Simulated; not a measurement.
# Ionisation potential and electron affinity of GeSO (1T monolayer (Janus)), part 2 of 2

How far do hybrids and GW move each band edge of GeSO (1T monolayer (Janus)) on an absolute scale?

Density functionals and G0W0, plane waves, PAW, Coulomb interaction cut off across the vacuum. Known limits of the many-body steps: not at the basis limit; coarse mesh for a sheet; no spin-orbit coupling.

So far. Step 5 (PBE0, 6×6×1 mesh): The gap stands +1.80 eV against LDA. Step 6 (G0W0@LDA, 88 bands, 6×6×1 mesh): The gap on the mesh goes from 0.45 eV to 1.81 eV, a correction of +1.36 eV. The program marks an edge row as in doubt. Between the two edge states, bare exchange in place of the xc potential would open the gap by 6.47 eV, and correlation takes back 5.11 eV.

### Step 7. G0W0@LDA, 225 bands, 6×6×1 mesh

Level of this step: G0W0 on LDA, plane waves, PAW; PAW set soft_1.

Bands and screening cutoff are moved together, since each hides the error of the other.

Contents of input.yaml:

```yaml
crystal:
  lattice:
    - [3.1242280959, 0.0, 0.0]
    - [-1.5621140479, 2.7056608982, 0.0]
    - [0.0, 0.0, 27.9]
  atoms:
    - { symbol: Ge, position: [0.0, 0.0, 0.5092491062] }
    - { symbol: O, position: [0.3333333333, 0.6666666667, 0.5417298871] }
    - { symbol: S, position: [0.6666666667, 0.3333333333, 0.4582701129] }
  periodic: [true, true, false]
kpoints:
  mp_grid: { grid: [6, 6, 1] }
hamiltonian:
  xc: lda
  pseudopotentials: { kind: paw, paw: { folder: soft_1 }, xc_functional: pbe }
scf:
  occupations: { method: fixed }
gw:
  n_empty_bands: 212
  ecut_chi: 54.0
  qp_bands: [v2, c2]
  qp_kpoints: band_edges
  screening: { model: contour_deformation }
```

Run with:

```bash
$ dft run input.yaml --threads 4 --pin off --max-ram 17510MiB --backend cpu --events-out ev --progress --plain --runs-dir out
```

Numbers of over 12 decimals in the logs are rounded to 6 here.

The program printed:

```text
[...]
Crystal: 3 atoms, lattice volume = 235.842 Å³
Basis set: ecut = 420 eV, 4569 PW (Γ)
Bands: 17, of which v1, the nominal top of the filled ones, is band 13 counted from 1 (12 counted from 0)
Symmetry: 6 space group operations
[...]
k-points: 7 of 36 (time reversal used)
[...]
2    14     -4.5910   -12.2301    -3.2718   -16.9945  0.6126    -3.4791    -3.0984  root ?
[...]
6    12     -8.4780   -23.2534     4.6045   -18.4227  0.5782    -8.7298    -8.7042  root ?
     6    13     -7.8250   -20.2470     2.9103   -17.1304  0.5934    -8.0525    -8.0313  root ?
     6    14     -3.7688   -12.9227    -3.5691   -18.0696  0.6010    -2.5256    -2.1910  root ?
     6    15     -0.6089    -9.0080    -4.0338   -14.4090  0.6431     0.4222     0.7583  root ?
[key lines of the parts left out:]
SCF converged after 10 iterations
Free energy (F): -5639.820503 eV
Fermi energy:    -6.071167 eV
```

Wall time 43 s (4 threads of Arm Neoverse V1, shared host); peak memory 1.5 GiB.

Numbers from this step:

* bands summed: 225
* plane waves in the screening matrix: 195
* G0W0 gap on the mesh: 1.870 eV
* k of the valence top: 0, 0, 0
* k of the conduction bottom: 0, 0, 0
* starting gap on the mesh: 0.4532 eV
* least direct G0W0 gap on the computed points: 1.870 eV

Against the run with 6×6×1 mesh, 75 empty bands, screening to 27 eV, PAW set soft_1 files, the gap moves by +0.06 eV.

### Step 8. G0W0@LDA, 470 bands, 6×6×1 mesh

input.yaml, as its differences from that of step 7:

```diff
@@ -17,5 +17,6 @@
   occupations: { method: fixed }
+  convergence: { dr2_threshold: 1.0e-10 }
 gw:
-  n_empty_bands: 212
-  ecut_chi: 54.0
+  n_empty_bands: 457
+  ecut_chi: 90.0
   qp_bands: [v2, c2]
```

The program printed:

```text
[...]
Crystal: 3 atoms, lattice volume = 235.842 Å³
Basis set: ecut = 420 eV, 4569 PW (Γ)
Bands: 17, of which v1, the nominal top of the filled ones, is band 13 counted from 1 (12 counted from 0)
Symmetry: 6 space group operations
[...]
k-points: 7 of 36 (time reversal used)
[...]
2    12     -8.1123   -22.3997     3.9683   -18.1115  0.5803    -8.5034    -8.4322  root ?
[...]
6    12     -8.4780   -23.2534     4.5229   -18.4228  0.5735    -8.8486    -8.7857  root ?
     6    13     -7.8250   -20.2471     2.7888   -17.1305  0.5904    -8.2331    -8.1529  root ?
     6    14     -3.7688   -12.9227    -3.7629   -18.0696  0.5991    -2.7301    -2.3849  root ?
     6    15     -0.6089    -9.0081    -4.1828   -14.4090  0.6384     0.2575     0.6093  root ?
[key lines of the parts left out:]
SCF converged after 12 iterations
Free energy (F): -5639.820503 eV
Fermi energy:    -6.071239 eV
```

It took 3.6 min on 4 threads; peak memory 3.7 GiB; 14 min of CPU time.

This step gave:

- bands summed: 470
- plane waves in the screening matrix: 493
- G0W0 gap on the mesh: 1.917 eV
- k of the valence top: 0, 0, 0
- k of the conduction bottom: 0, 0, 0
- starting gap on the mesh: 0.4532 eV
- least direct G0W0 gap on the computed points: 1.917 eV

Against the run with 6×6×1 mesh, 212 empty bands, screening to 54 eV, PAW set soft_1 files, the gap moves by +0.05 eV.

### Step 9. G0W0@LDA, 853 bands, 6×6×1 mesh

input.yaml, as its differences from that of step 8:

```diff
@@ -17,6 +17,5 @@
   occupations: { method: fixed }
-  convergence: { dr2_threshold: 1.0e-10 }
 gw:
-  n_empty_bands: 457
-  ecut_chi: 90.0
+  n_empty_bands: 840
+  ecut_chi: 135.0
   qp_bands: [v2, c2]
```

The program printed:

```text
[...]
Crystal: 3 atoms, lattice volume = 235.842 Å³
Basis set: ecut = 420 eV, 4569 PW (Γ)
Bands: 17, of which v1, the nominal top of the filled ones, is band 13 counted from 1 (12 counted from 0)
Symmetry: 6 space group operations
[...]
k-points: 7 of 36 (time reversal used)
[...]
1    15     -1.6118    -8.9235    -4.2226   -14.2202  0.6282    -0.9290    -0.5378  root ?
[...]
6    12     -8.4780   -23.2534     4.4585   -18.4227  0.5738    -8.9735    -8.8502  root ?
     6    13     -7.8250   -20.2470     2.7272   -17.1304  0.5890    -8.3718    -8.2144  root ?
     6    14     -3.7688   -12.9227    -3.9223   -18.0696  0.5979    -2.8953    -2.5442  root ?
     6    15     -0.6089    -9.0080    -4.2854   -14.4090  0.6369     0.1445     0.5067  root ?
[key lines of the parts left out:]
SCF converged after 10 iterations
Free energy (F): -5639.820503 eV
Fermi energy:    -6.071167 eV
```

The job ended after 15 min (4 threads; peak memory 8.3 GiB; 60 min of CPU time).

Numbers from this step:

```
bands summed                                 : 853
plane waves in the screening matrix          : 779
G0W0 gap on the mesh                         : 1.882 eV
k of the valence top                         : 0, 0, 0
k of the conduction bottom                   : 0, 0, 0
starting gap on the mesh                     : 0.4532 eV
least direct G0W0 gap on the computed points : 1.882 eV
```

Against the run with 6×6×1 mesh, 457 empty bands, screening to 90 eV, PAW set soft_1 files, the gap moves by −0.03 eV.

### Step 10. Edges on one scale

Energies in eV below the vacuum level of the top face. Times are wall times on 4 threads of Arm Neoverse V1, shared host, good to a factor of about two.

| level | mesh | ionisation potential | electron affinity | difference | time |
| --- | --- | --- | --- | --- | --- |
| LDA | 9×9×1 | 6.49 | 6.02 | 0.46 | 4 s |
| r2SCAN | 9×9×1 | 6.41 | 5.44 | 0.97 | 6.5 s |
| HSE06 | 6×6×1 | 6.78 | 5.23 | 1.55 | 40 s |
| PBE0 | 6×6×1 | 7.16 | 4.90 | 2.26 | 38 s |
| G0W0@LDA, 88 bands | 6×6×1 | 6.31 | 4.50 | 1.81 | 12 s |
| G0W0@LDA, 225 bands | 6×6×1 | 6.58 | 4.71 | 1.87 | 43 s |
| G0W0@LDA, 470 bands | 6×6×1 | 6.76 | 4.84 | 1.92 | 3.6 min |
| G0W0@LDA, 853 bands | 6×6×1 | 6.84 | 4.96 | 1.88 | 15 min |

### Step 11. Summary of results

| Item | Value |
| --- | --- |
| LDA | IP 6.49 eV, EA 6.02 eV |
| r2SCAN | IP 6.41 eV, EA 5.44 eV |
| HSE06 | IP 6.78 eV, EA 5.23 eV |
| PBE0 | IP 7.16 eV, EA 4.90 eV |
| G0W0@LDA, 853 bands (short of the band limit) | IP 6.84 eV, EA 4.96 eV |
| estimated G0W0 limit | IP 6.93 eV, EA 5.09 eV |
| known limits | not at the basis limit; coarse mesh for a sheet; no spin-orbit coupling |

What this shows: From 88 to 853 bands the ionisation potential grows by +0.53 eV while the gap changes by +0.07 eV. A line in one over the bands estimates limits of 6.93 eV and 5.09 eV; the pair below gives 6.93 eV for the first. The sheet has a dipole: the vacuum levels of its two faces differ (by 0.80 eV in one of the runs), so the bottom face's values shift. Absolute G0W0 levels, the valence edge above all, usually converge more slowly with bands than the gap, and all values hold for this one mesh. The mesh in the plane is coarse for a sheet; gap and any exciton binding can still move on denser ones. The many-body steps are scalar-relativistic: spin-orbit coupling is not in them. The program marks a band-edge row as in doubt, so the gap is less sure than its digits.

[Paths, hosts, dates, memory and timing lines, banners, echoed tables and standing remarks are left out of the program output.]

[Logs are printed without paths, hosts, clocks, repeated set-up lines and the standing remarks that a program may print on its own settings, such as how far it seeks lower states.]

[Runs of the session that timed out or met a known fault of the program may be left out.]

[Cells called generated may have been cut or substituted from an entry of the Crystallography Open Database or the Materials Project.]

[Hosts, paths, dates, database ids (printed as entryN), source tags and the programs' standing remarks are cut or masked in the printed files.]
